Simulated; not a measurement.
## Os(0001) / 4.5 Å vacuum / Os(0001): how long must the leads be?

A convergence test of lead length for Os(0001) / 4.5 Å vacuum / Os(0001).

Program: an electronic-structure code. Level of theory: plane-wave DFT, PBE, PAW files; density and current solved under bias between two reservoirs (Landauer), atoms on ideal sites; PAW set soft_1. Results are calculated unless marked as measured.

## 1. The starting structure

The cell holds 16 atoms: 16 Os. Its edges and angles: a = 2.734 Å, b = 2.734 Å, c = 48.738 Å, α = 90.0°, β = 90.0°, γ = 120.0°. It derives from Os. Regions: left lead, 8 atoms (8 Os); right lead, 8 atoms (8 Os). Vacuum lies along c.

## 2. Leads of 15.1 Å

The density is solved on a 8×8 mesh with one point along the slab's normal, since vacuum closes the cell; the transmission takes a finer 24×24 mesh, because tunnelling weighs small parts of the zone. The current is taken at 300 K, and the energy step of 0.036 eV resolves that Fermi function; the density is filled with the wider smearing of 0.1 eV, which the coarser mesh needs. The outer part of each lead acts as a reservoir. Here each lead spans 15.1 Å between its outer planes; longer leads screen the junction better and cost more bands and plane waves.

Input file input.yaml:

```yaml
crystal:
  lattice:
    - [2.7341, 0.0, 0.0]
    - [-1.36705, 2.3678000565, 0.0]
    - [0.0, 0.0, 48.7379]
  atoms:
    - { symbol: Os, position: [0.3333333333, 0.6666666667, 0.1436253921] }
    - { symbol: Os, position: [0.6666666667, 0.3333333333, 0.1879410069] }
    - { symbol: Os, position: [0.3333333333, 0.6666666667, 0.2322566216] }
    - { symbol: Os, position: [0.6666666667, 0.3333333333, 0.2765722364] }
    - { symbol: Os, position: [0.3333333333, 0.6666666667, 0.3208878511] }
    - { symbol: Os, position: [0.6666666667, 0.3333333333, 0.3652034659] }
    - { symbol: Os, position: [0.3333333333, 0.6666666667, 0.4095190806] }
    - { symbol: Os, position: [0.6666666667, 0.3333333333, 0.4538346954] }
    - { symbol: Os, position: [0.6666666667, 0.3333333333, 0.5461653046] }
    - { symbol: Os, position: [0.3333333333, 0.6666666667, 0.5904809194] }
    - { symbol: Os, position: [0.6666666667, 0.3333333333, 0.6347965341] }
    - { symbol: Os, position: [0.3333333333, 0.6666666667, 0.6791121489] }
    - { symbol: Os, position: [0.6666666667, 0.3333333333, 0.7234277636] }
    - { symbol: Os, position: [0.3333333333, 0.6666666667, 0.7677433784] }
    - { symbol: Os, position: [0.6666666667, 0.3333333333, 0.8120589931] }
    - { symbol: Os, position: [0.3333333333, 0.6666666667, 0.8563746079] }
kpoints:
  mp_grid: { grid: [8, 8, 1] }
hamiltonian:
  xc: pbe
  pseudopotentials: { kind: paw, paw: { folder: soft_1 } }
scf:
  occupations: { method: fermi_dirac, width: 0.1 }
  max_iter: 80
output:
  current_voltage:
    leads: [[3, 5], [11, 13]]
    bias: [0.5]
    kmesh: [24, 24]
    de: 0.036
    electrode_ends: [7, 8]
  write_potential: true
  write_density: true
  volumetric_format: npy
```

Started as:

```console
$ dft run input.yaml --threads 4 --pin off --max-ram 15360MiB --backend cpu --events-out ev --progress --plain --runs-dir out
```

Numbers of over 12 decimals in the logs are rounded to 6 here.

What it wrote:

```text
Engine: dft, x86_64-unknown-linux-gnu
Pseudopotentials: kind: paw
Pseudopotential: Os, paw, valence charge 16, recommended cutoff 420 eV (normal), soft_1/Os.paw
Functional definition: PBE
  parameter kappa = 0.804
  parameter beta = 0.066725
  exchange = pbe_x(kappa = kappa, mu = beta*pi^2/3)
  correlation = pbe_c(beta = beta)
Crystal: 16 atoms, lattice volume = 315.520 Å³
Basis set: ecut = 420 eV, 6205 PW (Γ)
Bands: 154, of which v1, the nominal top of the filled ones, is band 128 counted from 1 (127 counted from 0)
Symmetry: 12 space group operations
Space group: P-6m2 (ITA 187), of the structure as read, at distance tolerance 6.8e-5 Å
k-points: 10 of 64 (time reversal used)
Non-local potential: Os, projectors of the file, l = 0: 3, l = 1: 2, l = 2: 2, l = 3: 1
PAW form: soft (Blöchl's): semilocal exchange-correlation on the pseudo side does not see the compensation charge
PAW one-centre angular grid: Os, 590 points (default); XC on 64 Gauss nodes
Initial density: superposition of atomic densities (neutral atoms: chi_scale 0, normalization atom)
Initial wavefunctions: pseudopotential atomic-orbital guess
Functional: x = pbe(κ = 0.804, μ = 0.219515), c = pbe(β = 0.066725)
SCF iter   1: F=—  HF=-182173.480366 eV  |F-HF|=—  |Δ(HF+E_count)|=         —  Δρ=5.20e-2  dr2=2.23e1  ethr=3.10e-3  ⟨swp⟩=7.4  Hψ=6226  notcnv=0  defer=4
preconditioner: auto → LDOS  [metal: Δε(μ)=0.139 eV  Ē_g=6.099 eV  σ=0.100 eV  W_gap=0.33  n_scr=40 (ndim 8)  ℏωp=23.7 eV  f_vac=0.240  D(μ)=8.95/eV (n_scr^D=34)  β→1.0]
SCF iter   2: F=—  HF=-182173.151989 eV  |F-HF|=—  |Δ(HF+E_count)|=   3.28e-1  Δρ=4.40e-2  dr2=9.43e0  ethr=3.10e-3  ⟨swp⟩=3.1  Hψ=3723  notcnv=0  defer=14
SCF iter   3: F=—  HF=-182170.377059 eV  |F-HF|=—  |Δ(HF+E_count)|=    2.77e0  Δρ=8.02e-3  dr2=7.52e-1  ethr=3.10e-3  ⟨swp⟩=3.6  Hψ=3776  notcnv=0  defer=14
SCF iter   4: F=—  HF=-182170.246105 eV  |F-HF|=—  |Δ(HF+E_count)|=   1.31e-1  Δρ=2.58e-3  dr2=4.75e-2  ethr=2.94e-4  ⟨swp⟩=2.8  Hψ=2815  notcnv=0  defer=12
SCF iter   5: F=—  HF=-182170.234827 eV  |F-HF|=—  |Δ(HF+E_count)|=   1.13e-2  Δρ=6.78e-4  dr2=3.10e-3  ethr=1.85e-5  ⟨swp⟩=2.9  Hψ=2725  notcnv=0  defer=12
SCF iter   6: F=—  HF=-182170.235313 eV  |F-HF|=—  |Δ(HF+E_count)|=   4.86e-4  Δρ=3.43e-4  dr2=1.13e-3  ethr=1.21e-6  ⟨swp⟩=2.8  Hψ=2802  notcnv=0  defer=12
SCF iter   7: F=—  HF=-182170.235384 eV  |F-HF|=—  |Δ(HF+E_count)|=   7.10e-5  Δρ=1.23e-4  dr2=2.15e-4  ethr=4.41e-7  ⟨swp⟩=2.6  Hψ=2412  notcnv=0  defer=12
SCF iter   8: F=—  HF=-182170.235389 eV  |F-HF|=—  |Δ(HF+E_count)|=   4.97e-6  Δρ=5.94e-5  dr2=1.00e-5  ethr=8.41e-8  ⟨swp⟩=2.7  Hψ=2370  notcnv=0  defer=12
SCF iter   9: F=—  HF=-182170.235658 eV  |F-HF|=—  |Δ(HF+E_count)|=   2.70e-4  Δρ=2.14e-5  dr2=3.16e-6  ethr=3.92e-9  ⟨swp⟩=2.9  Hψ=2725  notcnv=0  defer=12
SCF iter  10: F=—  HF=-182170.235659 eV  |F-HF|=—  |Δ(HF+E_count)|=   9.29e-7  Δρ=5.13e-6  dr2=2.71e-7  ethr=1.23e-9  ⟨swp⟩=2.0  Hψ=1966  notcnv=0  defer=12
SCF iter  11: F=-182170.235659 eV  HF=-182170.235659 eV  |F-HF|=3.93e-8  |Δ(HF+E_count)|=   6.93e-8  Δρ=1.95e-6  dr2=5.30e-8  ethr=3.91e-11  ⟨swp⟩=8.2  Hψ=4365  notcnv=0
SCF 1 converged in 11 iterations: F = -182170.235659 eV  dr2 = 5.30e-8
  greatest PAW one-centre occupation: 1.000 electrons in one spin orbital (limit 2), on the Os atom at site 12 (counted from 0), in its partial waves of l = 0
bias +0 V, iteration  1: dr2 3.56e-1 eV, mean Fermi level 16.9077 eV
bias +0 V, iteration  2: dr2 2.92e-2 eV, mean Fermi level 16.9176 eV
bias +0 V, iteration  3: dr2 1.38e-3 eV, mean Fermi level 16.9170 eV
bias +0 V, iteration  4: dr2 3.65e-4 eV, mean Fermi level 16.9171 eV
bias +0 V, iteration  5: dr2 1.26e-5 eV, mean Fermi level 16.9171 eV
bias +0 V, iteration  6: dr2 1.63e-6 eV, mean Fermi level 16.9170 eV
bias +0 V, iteration  7: dr2 1.35e-7 eV, mean Fermi level 16.9170 eV
bias +0 V, iteration  8: dr2 2.58e-8 eV, mean Fermi level 16.9169 eV
bias +0.5 V, iteration  1: dr2 1.02e2 eV, mean Fermi level 16.9269 eV
bias +0.5 V, iteration  2: dr2 1.56e1 eV, mean Fermi level 16.9180 eV
bias +0.5 V, iteration  3: dr2 1.59e-1 eV, mean Fermi level 16.9168 eV
bias +0.5 V, iteration  4: dr2 3.69e-3 eV, mean Fermi level 16.9173 eV
bias +0.5 V, iteration  5: dr2 2.38e-4 eV, mean Fermi level 16.9176 eV
bias +0.5 V, iteration  6: dr2 1.66e-4 eV, mean Fermi level 16.9175 eV
bias +0.5 V, iteration  7: dr2 9.59e-6 eV, mean Fermi level 16.9174 eV
bias +0.5 V, iteration  8: dr2 1.56e-6 eV, mean Fermi level 16.9175 eV
bias +0.5 V, iteration  9: dr2 9.59e-8 eV, mean Fermi level 16.9175 eV
transmission: 244 of 2318 steps passed
transmission: 472 of 2318 steps passed
[...]
transmission: 2318 of 2318 steps passed
WARN: The output density's exchange-correlation potential varies sharply where the density is thin. Do not read a vacuum level from v_tot or v_xc, or from such a field of the output density. On a cell that repeats whose density bears no net charge and no dipole along the vacuum's axis use v_es (v_loc + v_h of the components); under efield.dipole_correction with no amplitude use v_es + v_field, which holds any externa [...]
SCF converged after 11 iterations
Free energy (F): -182170.235659 eV
Harris-Foulkes:  -182170.235659 eV  (|F-HF|=3.93e-8)
Internal energy: -182169.876775 eV  (E = F + TS)
E sigma→0 (E₀):  -182170.056217 eV
Entropy (-TS):   -0.358884 eV (-22.430 meV/atom)
Fermi energy:    16.890997 eV
--- Per-component energies (eV) ---
  E_band       = -3330.124539
  E_kinetic    = 7858.706625
  E_local      = -387758.243544  (includes V_loc(G=0)·N_el)
  E_nonlocal   = 3139.915122
  E_hartree    = 190677.476750
  E_xc         = -3735.532834
  E_vxc        = -3931.113367  (∫ρ·V_xc dr)
  E_paw        = -144753.888634  (= ΣΔE_a)
  E_vpaw       = -3994.411494  (= ΣTr[D̂ρ^β])
  E_aug_tail   = 0.007026  (compensation charges beyond the density's cutoff)
  E_ewald      = 152401.682712
  E_smearing   = -0.358884  (= −TS)
  E_closure    = -0.000000  (closes the sum)
  Σ components = -182170.235659   (vs F -182170.235659, Δ=0.00e0)
--- Band table (eV; the first three rows and the last of 10) ---
  k-point 0: bands = [... 124 lower, 15.4893, 15.6521, 15.6521, 15.6523, 15.6523, 15.8543, 16.2218, 16.2218, ... 22 higher]
  k-point 1: bands = [... 124 lower, 15.2359, 15.2363, 15.2429, 15.4947, 15.5514, 15.5519, 15.5638, 15.7657, ... 22 higher]
  k-point 2: bands = [... 124 lower, 16.0680, 16.0909, 16.0910, 16.1986, 16.2798, 16.4376, 16.4552, 16.4557, ... 22 higher]
  k-point 9: bands = [... 124 lower, 17.6810, 17.7518, 17.7974, 17.8925, 17.8988, 17.9675, 18.2865, 18.2901, ... 22 higher]
--- Current–voltage curve ---
  leads      : [3, 5] from 7.00 to 22.12 and [11, 13] from 26.62 to 41.74 Å, reservoirs outside 16.12 and 32.62
  electrodes : end at 22.12 and 26.62 Å
  density    : 176 bands, filled at a thermal energy of 1.000e-1 eV; current at 300 K
  bias (V)   current (A)   every other point   every other energy   edges, levels   drop (V)   electrons moved   misfit (meV)   iterations
        +0      0.0000e0            0.0000e0             0.0000e0        0.0000e0     +0.000            0.00e0         1550.5   8
      +0.5     5.3536e-6           5.4594e-6            5.3581e-6       1.0179e-8     +0.407           4.23e-3         1569.9   9
  At 0 V the conductance is 1.5292e-5 S, 2.3621e14 S/m².
```

Wall time 3.1 min (4 threads of Intel Xeon Platinum 8488C (Sapphire Rapids), shared host); peak memory 1.6 GiB; 9.2 min of CPU time.

In the SCF lines HF is the Harris–Foulkes energy and dr2 the Hartree energy of the density residual, in eV; the loop may stop once dr2 is under the threshold and the program's other checks hold. Hψ counts applications of the Hamiltonian.

The run finished; it serves as a test, and its numbers are not taken as the result.

## 3. Leads of 23.8 Å

Here each lead spans 23.8 Å between its outer planes; longer leads screen the junction better and cost more bands and plane waves.

System of this step: Os(0001) / 4.5 Å vacuum / Os(0001). The cell holds 24 atoms: 24 Os. Cell: a = 2.734 Å, b = 2.734 Å, c = 66.017 Å, α = 90.0°, β = 90.0°, γ = 120.0°. It derives from Os. Regions: left lead, 12 atoms (12 Os); right lead, 12 atoms (12 Os). Vacuum lies along c.

Input file input.yaml:

```yaml
crystal:
  lattice:
    - [2.7341, 0.0, 0.0]
    - [-1.36705, 2.3678000565, 0.0]
    - [0.0, 0.0, 66.0167]
  atoms:
    - { symbol: Os, position: [0.3333333333, 0.6666666667, 0.1060337763] }
    - { symbol: Os, position: [0.6666666667, 0.3333333333, 0.138750498] }
    - { symbol: Os, position: [0.3333333333, 0.6666666667, 0.1714672197] }
    - { symbol: Os, position: [0.6666666667, 0.3333333333, 0.2041839413] }
    - { symbol: Os, position: [0.3333333333, 0.6666666667, 0.236900663] }
    - { symbol: Os, position: [0.6666666667, 0.3333333333, 0.2696173847] }
    - { symbol: Os, position: [0.3333333333, 0.6666666667, 0.3023341064] }
    - { symbol: Os, position: [0.6666666667, 0.3333333333, 0.335050828] }
    - { symbol: Os, position: [0.3333333333, 0.6666666667, 0.3677675497] }
    - { symbol: Os, position: [0.6666666667, 0.3333333333, 0.4004842714] }
    - { symbol: Os, position: [0.3333333333, 0.6666666667, 0.4332009931] }
    - { symbol: Os, position: [0.6666666667, 0.3333333333, 0.4659177148] }
    - { symbol: Os, position: [0.6666666667, 0.3333333333, 0.5340822852] }
    - { symbol: Os, position: [0.3333333333, 0.6666666667, 0.5667990069] }
    - { symbol: Os, position: [0.6666666667, 0.3333333333, 0.5995157286] }
    - { symbol: Os, position: [0.3333333333, 0.6666666667, 0.6322324503] }
    - { symbol: Os, position: [0.6666666667, 0.3333333333, 0.664949172] }
    - { symbol: Os, position: [0.3333333333, 0.6666666667, 0.6976658936] }
    - { symbol: Os, position: [0.6666666667, 0.3333333333, 0.7303826153] }
    - { symbol: Os, position: [0.3333333333, 0.6666666667, 0.763099337] }
    - { symbol: Os, position: [0.6666666667, 0.3333333333, 0.7958160587] }
    - { symbol: Os, position: [0.3333333333, 0.6666666667, 0.8285327803] }
    - { symbol: Os, position: [0.6666666667, 0.3333333333, 0.861249502] }
    - { symbol: Os, position: [0.3333333333, 0.6666666667, 0.8939662237] }
kpoints:
  mp_grid: { grid: [8, 8, 1] }
hamiltonian:
  xc: pbe
  pseudopotentials: { kind: paw, paw: { folder: soft_1 } }
scf:
  occupations: { method: fermi_dirac, width: 0.1 }
  max_iter: 80
output:
  current_voltage:
    leads: [[5, 7], [17, 19]]
    bias: [0.5]
    kmesh: [24, 24]
    de: 0.036
    electrode_ends: [11, 12]
  write_potential: true
  write_density: true
  volumetric_format: npy
```

What it wrote:

```text
[...]
Crystal: 24 atoms, lattice volume = 427.379 Å³
Basis set: ecut = 420 eV, 8411 PW (Γ)
Bands: 231, of which v1, the nominal top of the filled ones, is band 192 counted from 1 (191 counted from 0)
Symmetry: 12 space group operations
[...]
k-points: 10 of 64 (time reversal used)
[...]
SCF iter   1: F=—  HF=-273262.201390 eV  |F-HF|=—  |Δ(HF+E_count)|=         —  Δρ=5.45e-2  dr2=4.24e1  ethr=3.10e-3  ⟨swp⟩=7.1  Hψ=8991  notcnv=0  defer=17
[...]
SCF iter  12: F=-273257.719562 eV  HF=-273257.719562 eV  |F-HF|=1.47e-8  |Δ(HF+E_count)|=   3.71e-8  Δρ=1.83e-6  dr2=4.16e-8  ethr=2.60e-11  ⟨swp⟩=8.5  Hψ=6265  notcnv=0
SCF 1 converged in 12 iterations: F = -273257.719562 eV  dr2 = 4.16e-8
[...]
bias +0 V, iteration  1: dr2 2.07e-1 eV, mean Fermi level 19.2801 eV
bias +0 V, iteration  2: dr2 8.96e-3 eV, mean Fermi level 19.2820 eV
bias +0 V, iteration  3: dr2 1.07e-3 eV, mean Fermi level 19.2828 eV
bias +0 V, iteration  4: dr2 1.02e-4 eV, mean Fermi level 19.2830 eV
bias +0 V, iteration  5: dr2 7.80e-6 eV, mean Fermi level 19.2831 eV
bias +0 V, iteration  6: dr2 5.28e-7 eV, mean Fermi level 19.2831 eV
bias +0 V, iteration  7: dr2 5.58e-8 eV, mean Fermi level 19.2831 eV
bias +0.5 V, iteration  1: dr2 2.60e2 eV, mean Fermi level 19.2986 eV
bias +0.5 V, iteration  2: dr2 5.15e1 eV, mean Fermi level 19.2861 eV
bias +0.5 V, iteration  3: dr2 1.73e-1 eV, mean Fermi level 19.2820 eV
bias +0.5 V, iteration  4: dr2 4.52e-3 eV, mean Fermi level 19.2812 eV
bias +0.5 V, iteration  5: dr2 3.45e-4 eV, mean Fermi level 19.2813 eV
bias +0.5 V, iteration  6: dr2 5.08e-4 eV, mean Fermi level 19.2810 eV
bias +0.5 V, iteration  7: dr2 1.69e-5 eV, mean Fermi level 19.2811 eV
bias +0.5 V, iteration  8: dr2 3.80e-6 eV, mean Fermi level 19.2812 eV
bias +0.5 V, iteration  9: dr2 2.59e-7 eV, mean Fermi level 19.2811 eV
bias +0.5 V, iteration 10: dr2 3.21e-8 eV, mean Fermi level 19.2811 eV
transmission: 286 of 2745 steps passed
transmission: 556 of 2745 steps passed
[...]
transmission: 2745 of 2745 steps passed
[...]
SCF converged after 12 iterations
Free energy (F): -273257.719562 eV
[...]
Internal energy: -273257.199231 eV  (E = F + TS)
E sigma→0 (E₀):  -273257.459397 eV
Entropy (-TS):   -0.520331 eV (-21.680 meV/atom)
Fermi energy:    19.272991 eV
[...]
--- Band table (eV; the first three rows and the last of 10) ---
  k-point 0: bands = [... 188 lower, 17.8921, 17.8922, 17.8922, 17.9642, 18.2091, 18.2091, 18.2093, 18.2093, ... 35 higher]
  k-point 1: bands = [... 188 lower, 17.6127, 17.6129, 17.6468, 17.7551, 17.7555, 17.9087, 17.9106, 18.0071, ... 35 higher]
  k-point 2: bands = [... 188 lower, 18.4480, 18.4827, 18.4828, 18.5717, 18.5919, 18.6847, 18.8334, 18.8339, ... 35 higher]
  k-point 9: bands = [... 188 lower, 20.1291, 20.2524, 20.2540, 20.3306, 20.6334, 20.6344, 20.6808, 20.6838, ... 35 higher]
--- Current–voltage curve ---
[...]
electrodes : end at 30.76 and 35.26 Å
  density    : 254 bands, filled at a thermal energy of 1.000e-1 eV; current at 300 K
[...]
At 0 V the conductance is 1.4770e-5 S, 2.2814e14 S/m².
```

Wall time 4.7 min (4 threads); peak memory 2.8 GiB; 15 min of CPU time.

This step gave:

- free energy: -273257.7196 eV
- energy at zero smearing: -273257.4594 eV
- Fermi energy: 19.27 eV
- conductance at 0 V: 2.28e14 S/m²
- conductance at 0 V per cell: 0.1906 G₀
- current at 0.5 V: 5.37e-6 A
- voltage drop at 0.5 V: 0.4107 V
- cell area: 6.474 Å²
- I/V at the lowest positive bias, per cell: 0.1385 G₀

Cell area 6.474 Å². Table of current through one cell, I by bias:

| bias (V) | current through one cell, I (μA) |
| --- | --- |
| 0.000 | 0 |
| 0.500 | 5.37 |

Curves for up to five of the biases; the window between the two Fermi levels is ±V/2. Transmission per spin, zone mean against energy, zero at the mean Fermi level; read off at these points:

| energy (eV) | 0 V | 0.5 V |
| --- | --- | --- |
| -0.540 | - | 0.150 |
| -0.504 | - | 0.153 |
| -0.468 | - | 0.151 |
| -0.432 | - | 0.151 |
| -0.396 | - | 0.150 |
| -0.360 | - | 0.141 |
| -0.324 | - | 0.122 |
| -0.288 | 0.184 | 0.134 |
| -0.252 | 0.177 | 0.132 |
| -0.216 | 0.178 | 0.151 |
| -0.180 | 0.158 | 0.141 |
| -0.144 | 0.171 | 0.138 |
| -0.108 | 0.196 | 0.146 |
| -0.072 | 0.165 | 0.147 |
| -0.036 | 0.181 | 0.145 |
| 0.000 | 0.206 | 0.143 |
| 0.036 | 0.189 | 0.141 |
| 0.072 | 0.167 | 0.144 |
| 0.108 | 0.176 | 0.130 |
| 0.144 | 0.176 | 0.135 |
| 0.180 | 0.179 | 0.129 |
| 0.216 | 0.171 | 0.124 |
| 0.252 | 0.166 | 0.122 |
| 0.288 | 0.158 | 0.123 |
| 0.324 | - | 0.126 |
| 0.360 | - | 0.154 |
| 0.396 | - | 0.123 |
| 0.432 | - | 0.134 |
| 0.468 | - | 0.120 |
| 0.504 | - | 0.118 |
| 0.540 | - | 0.117 |

The open channels of the leads at 0 V, zone mean by energy, zero at the Fermi level:

| energy (eV) | channels left | channels right |
| --- | --- | --- |
| -0.288 | 1.28 | 1.28 |
| -0.252 | 1.26 | 1.26 |
| -0.216 | 1.26 | 1.26 |
| -0.180 | 1.22 | 1.22 |
| -0.144 | 1.16 | 1.16 |
| -0.108 | 1.16 | 1.16 |
| -0.072 | 1.17 | 1.17 |
| -0.036 | 1.17 | 1.17 |
| 0.000 | 1.20 | 1.20 |
| 0.036 | 1.20 | 1.20 |
| 0.072 | 1.18 | 1.18 |
| 0.108 | 1.28 | 1.28 |
| 0.144 | 1.30 | 1.30 |
| 0.180 | 1.28 | 1.28 |
| 0.216 | 1.20 | 1.20 |
| 0.252 | 1.20 | 1.20 |
| 0.288 | 1.20 | 1.20 |

Table of Hartree potential energy less that at 0 V, planar mean, 0.5 V by z:

| z (Å) | Hartree potential energy less that at 0 V, planar mean, 0.5 V (eV) |
| --- | --- |
| 2.5 | 0.117 |
| 5.0 | 0.230 |
| 7.5 | 0.249 |
| 10.0 | 0.248 |
| 12.5 | 0.243 |
| 15.0 | 0.234 |
| 17.5 | 0.224 |
| 20.0 | 0.214 |
| 22.5 | 0.199 |
| 25.0 | 0.189 |
| 27.5 | 0.186 |
| 30.0 | 0.194 |
| 32.5 | 0.0714 |
| 35.0 | -0.185 |
| 37.5 | -0.155 |
| 40.0 | -0.188 |
| 42.5 | -0.211 |
| 45.0 | -0.216 |
| 47.5 | -0.226 |
| 50.0 | -0.237 |
| 52.5 | -0.246 |
| 55.0 | -0.250 |
| 57.5 | -0.253 |
| 60.0 | -0.254 |
| 62.5 | -0.172 |
| 65.0 | -0.0530 |

The biased cycles converged, and the potential of a lead differs from one period to the next by at most 82 meV, more than the few hundredths of an eV wanted.

[end of part 1 of 2]

[Logs are printed without paths, hosts, clocks, repeated set-up lines and the standing remarks that a program may print on its own settings, such as how far it seeks lower states.]

[Hosts, paths, dates, database ids (printed as entryN), source tags and the programs' standing remarks are cut or masked in the printed files.]
